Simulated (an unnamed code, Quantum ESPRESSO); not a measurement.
# Mg3PN (invented, antiperovskite type): band edges in two programs

Aim: do two plane-wave programs agree on the gap, masses and deformation potentials of Mg3PN (invented, antiperovskite type)?

Calculated with Quantum ESPRESSO 7.5 and the unnamed code; DFT LDA, scalar-relativistic, plane waves, PseudoDojo norm-conserving pseudopotentials.

### Step 1. The structure

The structure is cubic, space group Pm-3m (No. 221). The conventional cell has a = 4.110 Å, b = 4.110 Å, c = 4.110 Å, α = 90.00°, β = 90.00°, γ = 90.00°. Nearest to P lie 12 Mg at 2.91 Å. Nearest to N lie 6 Mg at 2.05 Å. Nearest to Mg lie 2 N at 2.05 Å and 4 P at 2.91 Å and 8 Mg at 2.91 Å. Farther neighbours and most contacts between anions are not listed.

Structure file:

```cif
data_structure
_symmetry_space_group_name_H-M 'Pm-3m'
_symmetry_Int_Tables_number 221
_cell_length_a 4.1095
_cell_length_b 4.1095
_cell_length_c 4.1095
_cell_angle_alpha 90.000
_cell_angle_beta 90.000
_cell_angle_gamma 90.000
_cell_volume 69.40
loop_
_atom_site_label
_atom_site_type_symbol
_atom_site_symmetry_multiplicity
_atom_site_Wyckoff_symbol
_atom_site_fract_x
_atom_site_fract_y
_atom_site_fract_z
_atom_site_occupancy
P1 P 1 a 0.00000 0.00000 0.00000 1
N1 N 1 b 0.50000 0.50000 0.50000 1
Mg1 Mg 3 c 0.50000 0.50000 0.00000 1
```

### Step 2. Ground state, Quantum ESPRESSO

The self-consistent density of the unstrained cell, on which its band runs build.

scf.in

```
 &control
    calculation='scf',
    prefix='x',
    outdir='./tmp',
    pseudo_dir='./pseudo',
    tprnfor=.true.,
    tstress=.true.,
 /
 &system
    ibrav=0,
    nat=5,
    ntyp=3,
    ecutwfc=84.0,
    occupations='fixed',
    nbnd=22,
 /
 &electrons
    conv_thr=1.0d-12,
    mixing_beta=0.7,
    electron_maxstep=100,
 /
ATOMIC_SPECIES
 P      30.9738  P.upf
 N      14.0070  N.upf
 Mg     24.3050  Mg.upf
CELL_PARAMETERS angstrom
     4.109549730    0.000000000    0.000000000
     0.000000000    4.109549730    0.000000000
     0.000000000    0.000000000    4.109549730
ATOMIC_POSITIONS crystal
 P      0.000000000   0.000000000   0.000000000
 N      0.500000000   0.500000000   0.500000000
 Mg     0.500000000   0.500000000   0.000000000
 Mg     0.500000000   0.000000000   0.500000000
 Mg     0.000000000   0.500000000   0.500000000
K_POINTS automatic
 6 6 6 0 0 0
```

The run is started by

```bash
> OMP_NUM_THREADS=1 mpirun -n 4 pw.x -nk 4 -in scf.in > scf.out
```

Log:

```text
Program PWSCF v.7.5

     This program is part of the open-source Quantum ESPRESSO suite
     for quantum simulation of materials; please cite
         "P. Giannozzi et al., J. Phys.:Condens. Matter 21 395502 (2009);
         "P. Giannozzi et al., J. Phys.:Condens. Matter 29 465901 (2017);
         "P. Giannozzi et al., J. Chem. Phys. 152 154105 (2020);
     in publications or presentations arising from this work. More details at

     Message from routine setup:
     using ibrav=0 with symmetry is DISCOURAGED, use correct ibrav instead

     G-vector sticks info
     --------------------
     sticks:   dense  smooth     PW     G-vecs:    dense   smooth      PW
     Sum        1609    1609    473                48693    48693    7521

     Using Slab Decomposition

     bravais-lattice index     =            0
     lattice parameter (alat)  =       7.7659  a.u.
     unit-cell volume          =     468.3595 (a.u.)^3
     number of atoms/cell      =            5
     number of atomic types    =            3
     number of electrons       =        40.00
     number of Kohn-Sham states=           22
     kinetic-energy cutoff     =      84.0000  Ry
     charge density cutoff     =     336.0000  Ry
     scf convergence threshold =      1.0E-12
     mixing beta               =       0.7000
     number of iterations used =            8  plain     mixing
     Exchange-correlation= SLA  PW   NOGX NOGC
                           (   1   4   0   0   0   0   0)

     celldm(1)=   7.765923  celldm(2)=   0.000000  celldm(3)=   0.000000
     celldm(4)=   0.000000  celldm(5)=   0.000000  celldm(6)=   0.000000

     crystal axes: (cart. coord. in units of alat)
               a(1) = (   1.000000   0.000000   0.000000 )
               a(2) = (   0.000000   1.000000   0.000000 )
               a(3) = (   0.000000   0.000000   1.000000 )

     reciprocal axes: (cart. coord. in units 2 pi/alat)
               b(1) = (  1.000000  0.000000  0.000000 )
               b(2) = (  0.000000  1.000000  0.000000 )
               b(3) = (  0.000000  0.000000  1.000000 )

     PseudoPot. # 1 for P  read from file:
     ./pseudo/P.upf
     Pseudo is Norm-conserving + core correction, Zval =  5.0
     Using radial grid of 1298 points,  6 beta functions with:
                l(1) =   0
                l(2) =   0
                l(3) =   1
                l(4) =   1
                l(5) =   2
                l(6) =   2

     PseudoPot. # 2 for N  read from file:
     ./pseudo/N.upf
     Pseudo is Norm-conserving + core correction, Zval =  5.0
     Using radial grid of 1058 points,  4 beta functions with:
                l(1) =   0
                l(2) =   0
                l(3) =   1
                l(4) =   1

     PseudoPot. # 3 for Mg read from file:
     ./pseudo/Mg.upf
     Pseudo is Norm-conserving, Zval = 10.0
     Using radial grid of 1510 points,  4 beta functions with:
                l(1) =   0
                l(2) =   0
                l(3) =   1
                l(4) =   1

     atomic species   valence    mass     pseudopotential
     P                 5.00    30.97380     P ( 1.00)
     N                 5.00    14.00700     N ( 1.00)
     Mg               10.00    24.30500     Mg( 1.00)

     48 Sym. Ops., with inversion, found

   Cartesian axes

     site n.     atom                  positions (alat units)
         1        P      tau(   1) = (   0.0000000   0.0000000   0.0000000  )
         2        N      tau(   2) = (   0.5000000   0.5000000   0.5000000  )
         3        Mg     tau(   3) = (   0.5000000   0.5000000   0.0000000  )
         4        Mg     tau(   4) = (   0.5000000   0.0000000   0.5000000  )
         5        Mg     tau(   5) = (   0.0000000   0.5000000   0.5000000  )

     number of k points=    20
                       cart. coord. in units 2pi/alat
        k(    1) = (   0.0000000   0.0000000   0.0000000), wk =   0.0092593
        k(    2) = (   0.0000000   0.0000000   0.1666667), wk =   0.0555556
        k(    3) = (   0.0000000   0.0000000   0.3333333), wk =   0.0555556
        k(    4) = (   0.0000000   0.0000000  -0.5000000), wk =   0.0277778
        k(    5) = (   0.0000000   0.1666667   0.1666667), wk =   0.1111111
        k(    6) = (   0.0000000   0.1666667   0.3333333), wk =   0.2222222
        k(    7) = (   0.0000000   0.1666667  -0.5000000), wk =   0.1111111
        k(    8) = (   0.0000000   0.3333333   0.3333333), wk =   0.1111111
        k(    9) = (   0.0000000   0.3333333  -0.5000000), wk =   0.1111111
        k(   10) = (   0.0000000  -0.5000000  -0.5000000), wk =   0.0277778
        k(   11) = (   0.1666667   0.1666667   0.1666667), wk =   0.0740741
        k(   12) = (   0.1666667   0.1666667   0.3333333), wk =   0.2222222
        k(   13) = (   0.1666667   0.1666667  -0.5000000), wk =   0.1111111
        k(   14) = (   0.1666667   0.3333333   0.3333333), wk =   0.2222222
        k(   15) = (   0.1666667   0.3333333  -0.5000000), wk =   0.2222222
        k(   16) = (   0.1666667  -0.5000000  -0.5000000), wk =   0.0555556
        k(   17) = (   0.3333333   0.3333333   0.3333333), wk =   0.0740741
        k(   18) = (   0.3333333   0.3333333  -0.5000000), wk =   0.1111111
        k(   19) = (   0.3333333  -0.5000000  -0.5000000), wk =   0.0555556
        k(   20) = (  -0.5000000  -0.5000000  -0.5000000), wk =   0.0092593

     Dense  grid:    48693 G-vectors     FFT dimensions: (  45,  45,  45)

     Initial potential from superposition of free atoms

     starting charge      39.9977, renormalised to      40.0000
     Starting wfcs are   23 randomized atomic wfcs

     per-process dynamical memory:    39.8 Mb

     Self-consistent Calculation

     iteration #  1     ecut=    84.00 Ry     beta= 0.70
     Davidson diagonalization with overlap
     ethr =  1.00E-02,  avg # of iterations =  4.0

     total energy              =    -390.03272645 Ry
     estimated scf accuracy    <       1.14740777 Ry

     iteration #  2     ecut=    84.00 Ry     beta= 0.70
     Davidson diagonalization with overlap
     ethr =  2.87E-03,  avg # of iterations =  4.0

     total energy              =    -390.08808792 Ry
     estimated scf accuracy    <       2.65834192 Ry

     iteration #  3     ecut=    84.00 Ry     beta= 0.70
     Davidson diagonalization with overlap
     ethr =  2.87E-03,  avg # of iterations =  3.4

     total energy              =    -390.61322727 Ry
     estimated scf accuracy    <       0.04915598 Ry

     iteration #  4     ecut=    84.00 Ry     beta= 0.70
     Davidson diagonalization with overlap
     ethr =  1.23E-04,  avg # of iterations =  2.1

     total energy              =    -390.61439636 Ry
[...]
ethr =  8.39E-06,  avg # of iterations =  2.9

     total energy              =    -390.61699334 Ry
     estimated scf accuracy    <       0.00001378 Ry

     iteration #  7     ecut=    84.00 Ry     beta= 0.70
     Davidson diagonalization with overlap
     ethr =  3.45E-08,  avg # of iterations =  5.5

     total energy              =    -390.61700323 Ry
     estimated scf accuracy    <       0.00000547 Ry

     iteration #  8     ecut=    84.00 Ry     beta= 0.70
     Davidson diagonalization with overlap
     ethr =  1.37E-08,  avg # of iterations =  2.9

     total energy              =    -390.61700457 Ry
     estimated scf accuracy    <       0.00000153 Ry

     iteration #  9     ecut=    84.00 Ry     beta= 0.70
     Davidson diagonalization with overlap
     ethr =  3.82E-09,  avg # of iterations =  2.9

     total energy              =    -390.61700496 Ry
     estimated scf accuracy    <       0.00000024 Ry

     iteration # 10     ecut=    84.00 Ry     beta= 0.70
     Davidson diagonalization with overlap
     ethr =  5.98E-10,  avg # of iterations =  2.0

     total energy              =    -390.61700496 Ry
     estimated scf accuracy    <       0.00000006 Ry

     iteration # 11     ecut=    84.00 Ry     beta= 0.70
     Davidson diagonalization with overlap
     ethr =  1.62E-10,  avg # of iterations =  2.0

     total energy              =    -390.61700496 Ry
     estimated scf accuracy    <       0.00000002 Ry

     iteration # 12     ecut=    84.00 Ry     beta= 0.70
     Davidson diagonalization with overlap
     ethr =  5.78E-11,  avg # of iterations =  2.2

     total energy              =    -390.61700496 Ry
     estimated scf accuracy    <          5.6E-09 Ry

     iteration # 13     ecut=    84.00 Ry     beta= 0.70
     Davidson diagonalization with overlap
     ethr =  1.39E-11,  avg # of iterations =  2.8

     total energy              =    -390.61700496 Ry
     estimated scf accuracy    <          2.4E-10 Ry

     iteration # 14     ecut=    84.00 Ry     beta= 0.70
     Davidson diagonalization with overlap
     ethr =  6.01E-13,  avg # of iterations =  3.6

     End of self-consistent calculation

          k = 0.0000 0.0000 0.0000 (  6043 PWs)   bands (ev):

   -66.0964 -66.0839 -66.0839 -33.5946 -33.5946 -33.5946 -33.5773 -33.5773
   -33.5773 -33.4364 -33.4364 -33.4364  -5.6994  -1.4175   4.5761   4.5761
     4.5761   8.1748   8.1748   8.1748   9.8687   9.8687

          k = 0.0000 0.0000 0.1667 (  6083 PWs)   bands (ev):

   -66.0956 -66.0846 -66.0839 -33.5931 -33.5930 -33.5930 -33.5780 -33.5780
   -33.5775 -33.4385 -33.4372 -33.4372  -5.6167  -1.4421   4.3396   4.6955
     4.6955   6.9975   7.9615   7.9615  10.0651  10.5751

          k = 0.0000 0.0000 0.3333 (  6110 PWs)   bands (ev):

   -66.0937 -66.0865 -66.0839 -33.5901 -33.5892 -33.5892 -33.5801 -33.5801
   -33.5779 -33.4429 -33.4389 -33.4389  -5.4371  -1.5241   4.1263   4.9913
     4.9913   5.5966   7.4699   7.4699  10.5670  11.6752

          k = 0.0000 0.0000-0.5000 (  6126 PWs)   bands (ev):

   -66.0922 -66.0880 -66.0839 -33.5885 -33.5861 -33.5861 -33.5823 -33.5823
   -33.5781 -33.4452 -33.4397 -33.4397  -5.3386  -1.5847   4.2966   4.8179
     5.1898   5.1898   7.1710   7.1710  10.9253  12.3147

          k = 0.0000 0.1667 0.1667 (  6084 PWs)   bands (ev):

   -66.0949 -66.0849 -66.0843 -33.5959 -33.5916 -33.5892 -33.5809 -33.5786
   -33.5740 -33.4474 -33.4381 -33.4309  -5.5396  -1.4299   3.9644   4.8047
     4.9495   6.2941   7.7053   7.8324  10.5108  11.6581

          k = 0.0000 0.1667 0.3333 (  6081 PWs)   bands (ev):

   -66.0931 -66.0866 -66.0844 -33.5969 -33.5881 -33.5861 -33.5829 -33.5803
   -33.5704 -33.4562 -33.4398 -33.4274  -5.3735  -1.4293   3.6283   4.8618
     5.0677   5.5872   7.3809   7.5029  11.0591  12.0724

          k = 0.0000 0.1667-0.5000 (  6114 PWs)   bands (ev):

   -66.0916 -66.0880 -66.0844 -33.5970 -33.5854 -33.5851 -33.5832 -33.5823
   -33.5688 -33.4598 -33.4406 -33.4264  -5.2835  -1.4447   3.6887   4.2535
     5.2358   5.8201   7.0837   7.2893  11.4093  12.4521

          k = 0.0000 0.3333 0.3333 (  6090 PWs)   bands (ev):

   -66.0915 -66.0870 -66.0856 -33.6037 -33.5854 -33.5842 -33.5836 -33.5810
   -33.5627 -33.4685 -33.4416 -33.4185  -5.2393  -1.2217   3.0600   3.8335
     5.2375   6.2122   7.3621   7.5528  10.8511  11.5926

          k = 0.0000 0.3333-0.5000 (  6098 PWs)   bands (ev):

[...]
5.3331   6.7157   7.1564   7.5649  10.8025  11.0648

          k = 0.0000-0.5000-0.5000 (  6088 PWs)   bands (ev):

[...]
5.3845   7.2442   7.2442   7.7309   9.9986  10.8070

          k = 0.1667 0.1667 0.1667 (  6112 PWs)   bands (ev):

[...]
5.2371   6.1951   7.4198   7.4198  11.8103  11.8103

          k = 0.1667 0.1667 0.3333 (  6080 PWs)   bands (ev):

[...]
4.5973   6.2103   6.7420   7.5148  12.0863  12.2117

          k = 0.1667 0.1667-0.5000 (  6140 PWs)   bands (ev):

[...]
4.8701   6.2772   6.2999   7.6619  11.8634  12.3266

          k = 0.1667 0.3333 0.3333 (  6091 PWs)   bands (ev):

[...]
4.5928   6.2919   6.9279   7.0871  11.4600  12.2309

          k = 0.1667 0.3333-0.5000 (  6088 PWs)   bands (ev):

[...]
4.8596   6.1641   6.6800   7.3628  10.9219  12.0522

          k = 0.1667-0.5000-0.5000 (  6064 PWs)   bands (ev):

[...]
4.9796   6.6658   6.7451   6.7451  10.6162  12.3671

          k = 0.3333 0.3333 0.3333 (  6055 PWs)   bands (ev):

   -66.0901 -66.0870 -66.0870 -33.6048 -33.6024 -33.6024 -33.5638 -33.5638
   -33.5616 -33.4943 -33.4191 -33.4191  -5.0743  -0.8648   3.6779   3.7716
     3.7716   5.9608   5.9608   6.8440  11.3711  12.6052

          k = 0.3333 0.3333-0.5000 (  6064 PWs)   bands (ev):

   -66.0891 -66.0880 -66.0870 -33.6067 -33.6054 -33.6031 -33.5631 -33.5605
   -33.5592 -33.5000 -33.4193 -33.4145  -5.0161  -0.7194   3.4126   3.5086
     4.3020   5.2318   6.1411   6.4673  11.4188  12.4273

          k = 0.3333-0.5000-0.5000 (  6064 PWs)   bands (ev):

   -66.0880 -66.0880 -66.0880 -33.6097 -33.6060 -33.6060 -33.5599 -33.5599
   -33.5564 -33.5059 -33.4172 -33.4115  -4.9627  -0.5580   3.4474   3.4474
     4.3263   5.3683   5.6744   5.6744  11.8390  12.4907

          k =-0.5000-0.5000-0.5000 (  6008 PWs)   bands (ev):

   -66.0880 -66.0880 -66.0880 -33.6097 -33.6097 -33.6097 -33.5564 -33.5564
   -33.5564 -33.5119 -33.4115 -33.4115  -4.9119  -0.4242   4.0459   4.0459
     4.0459   4.8516   4.8516   4.8516  12.5526  12.5526

     highest occupied, lowest unoccupied level (ev):     8.1748    9.8687

!    total energy              =    -390.61700496 Ry
     estimated scf accuracy    <          7.8E-13 Ry

     The total energy is the sum of the following terms:
     one-electron contribution =    -262.08916933 Ry
     hartree contribution      =     132.45788510 Ry
     xc contribution           =     -56.73441833 Ry
     ewald contribution        =    -204.25130240 Ry

     convergence has been achieved in  14 iterations

     Forces acting on atoms (cartesian axes, Ry/au):

     atom    1 type  1   force =     0.00000000    0.00000000    0.00000000
     atom    2 type  2   force =     0.00000000    0.00000000    0.00000000
     atom    3 type  3   force =     0.00000000    0.00000000    0.00000000
     atom    4 type  3   force =     0.00000000    0.00000000    0.00000000
     atom    5 type  3   force =     0.00000000    0.00000000    0.00000000

     Total force =     0.000000     Total SCF correction =     0.000000

     Computing stress (Cartesian axis) and pressure

          total   stress  (Ry/bohr**3)                   (kbar)     P=       -0.19
  -0.00000128   0.00000000   0.00000000           -0.19        0.00        0.00
   0.00000000  -0.00000128   0.00000000            0.00       -0.19        0.00
   0.00000000   0.00000000  -0.00000128            0.00        0.00       -0.19

     Writing all to output data dir ./tmp/x.save/ :
     XML data file, charge density, pseudopotentials, collected wavefunctions

   JOB DONE.
```

Run time: 14 s. Hardware: 4 MPI ranks of Arm Neoverse V1, shared host; peak memory 0.1 GiB.

Numbers from this step:

- free energy: -5314.6151 eV
- energy per atom: -1062.9230 eV
- volume per atom: 13.88 Å³
- pressure: -0.019 GPa
- gap on the ground-state mesh: 1.694 eV

At this level the gap is 1.69 eV on the k-mesh of the self-consistent run, which can miss the band edges.

(Part 1 of 4 ends here.)

[Launcher and loader lines and one remark on files are left out of these logs.]

[Logs are printed without paths, hosts, clocks, repeated set-up lines and the standing remarks that a program may print on its own settings, such as how far it seeks lower states.]

[Hosts, paths, dates, database ids (printed as entryN), source tags and the programs' standing remarks are cut or masked in the printed files.]
